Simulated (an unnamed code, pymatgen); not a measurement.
**Diffraction from Bi2As with vacancies on the As site 3**

Space group I4/mmm (no. 139), a = 4.3918 Å, c = 18.5953 Å.

```csv
site,atom,x,y,z
4e,Bi,0,0,0.3229
4c,Bi,0,1/2,0
4e,As,0,0,0.1701
```

A made-up structure: cell and coordinates come from a PBE relaxation of a made-up starting structure.

Simulated with pymatgen: kinematic powder X-ray diffraction, neutral independent atoms without anomalous dispersion, Lorentz-polarisation factor of an unpolarised beam without monochromator; isotropic B of 0.33 Å² (Bi) and 0.36 Å² (As).

Radiation: Fe Kα (mean) X-rays, λ = 1.93735 Å; lines of intensity 0.1 or more. Sites are counted in the order of the table. The series: vacancies on the As site 3. At x = 0.2 the mixed sites hold 0.8 As (multiplicity 4), and the other members scale with x.

The cell is held, so positions stay and only intensities move (strongest line of each pattern = 100).

```csv
2θ (°),hkl,x = 0,0.05,0.2
11.96,002,3.6,4.0,5.7
24.05,004,8.1,8.4,9.4
26.20,101,5.2,5.6,7.1
31.37,103,18.3,19.7,24.4
36.35,110,2.5,2.3,1.7
36.43,006,46.1,45.9,45.2
38.40,112,100.0,100.0,100.0
39.91,105,7.8,8.2,9.5
44.06,114,42.2,42.2,42.2
52.35,200,36.6,36.5,36.0
52.41,116,1.1,1.0,0.6
53.91,202,0.4,0.5,0.7
58.40,204,3.3,3.4,3.8
59.46,211,1.3,1.4,1.7
62.31,213,6.0,6.4,7.8
62.41,109,1.7,1.9,2.4
62.74,118,34.3,34.3,34.3
62.79,0 0 10,2.0,2.1,2.2
65.45,206,35.9,35.7,35.2
67.80,215,3.6,3.8,4.4
74.77,1 1 10,4.5,4.5,4.5
```

Among lines that reach an intensity of 2 and stay in both lists, at x = 0.2 002 rises most in proportion (3.6 to 5.7) and 110 falls most (2.5 to 1.7). Each list is scaled to its own strongest line, so a change of that line moves all others; ratios of lines are what counts.

**Question.** A further sample has I(002) = 4.56 and I(110) = 2.09. What is x?

The ratio I(002)/I(110) runs 1.413 at 0, 1.757 at 0.05, 3.373 at 0.2. The sample's 2.182 interpolates to 0.100 on a logarithmic scale of the ratio; the value used was 0.1.

The same ends with neutrons of λ = 1.622 Å (no thermal factor), 2θ from 5° to 85°, the lines of either list (24 at most); a dash means under 0.1:

| 2θ (°) | hkl | x = 0 | 0.2 |
| --- | --- | --- | --- |
| 10.01 | 002 | - | 0.2 |
| 20.09 | 004 | 2.6 | 3.7 |
| 21.88 | 101 | 0.2 | 1.1 |
| 26.16 | 103 | 1.6 | 5.2 |
| 30.28 | 110 | 8.0 | 5.6 |
| 30.34 | 006 | 48.6 | 47.0 |
| 31.96 | 112 | 100.0 | 100.0 |
| 33.21 | 105 | 2.0 | 3.7 |
| 36.61 | 114 | 47.7 | 47.6 |
| 40.84 | 008 | 0.5 | 0.3 |
| 41.81 | 107 | 0.7 | 0.4 |
| 43.35 | 200 | 53.9 | 52.3 |
| 43.39 | 116 | 6.6 | 4.4 |
| 48.22 | 204 | 2.0 | 3.0 |
| 49.07 | 211 | 0.1 | 0.5 |
| 51.34 | 213 | 0.9 | 3.0 |
| 51.42 | 109 | - | 0.6 |
| 51.67 | 118 | 58.1 | 58.0 |
| 51.72 | 0 0 10 | 2.1 | 2.5 |
| 53.83 | 206 | 70.4 | 68.0 |
| 55.67 | 215 | 1.6 | 3.0 |
| 61.07 | 208 | 1.1 | 0.6 |
| 61.11 | 1 1 10 | 9.7 | 9.6 |
| 61.80 | 217 | 0.8 | 0.5 |

Measured cost of this study's runs, whether or not they are used above (Bi2As), all on 4 threads of Arm Neoverse V2, shared host:

| program | run | level | atoms | k-mesh | cutoff | runs | wall time |
| --- | --- | --- | --- | --- | --- | --- | --- |
| pymatgen | X-ray powder pattern | – | – | – | – | 4 | 1.2 to 1.3 s each |
| pymatgen | neutron powder pattern | – | – | – | – | 2 | 1.3 s each |
| unnamed code | cell relaxation | PBE | 6 | 9×9×9 | 420 eV | 1 | 72 s |

[Logs are printed without paths, hosts, clocks, repeated set-up lines and the standing remarks that a program may print on its own settings, such as how far it seeks lower states.]

[A formula made up here can match a known compound.]
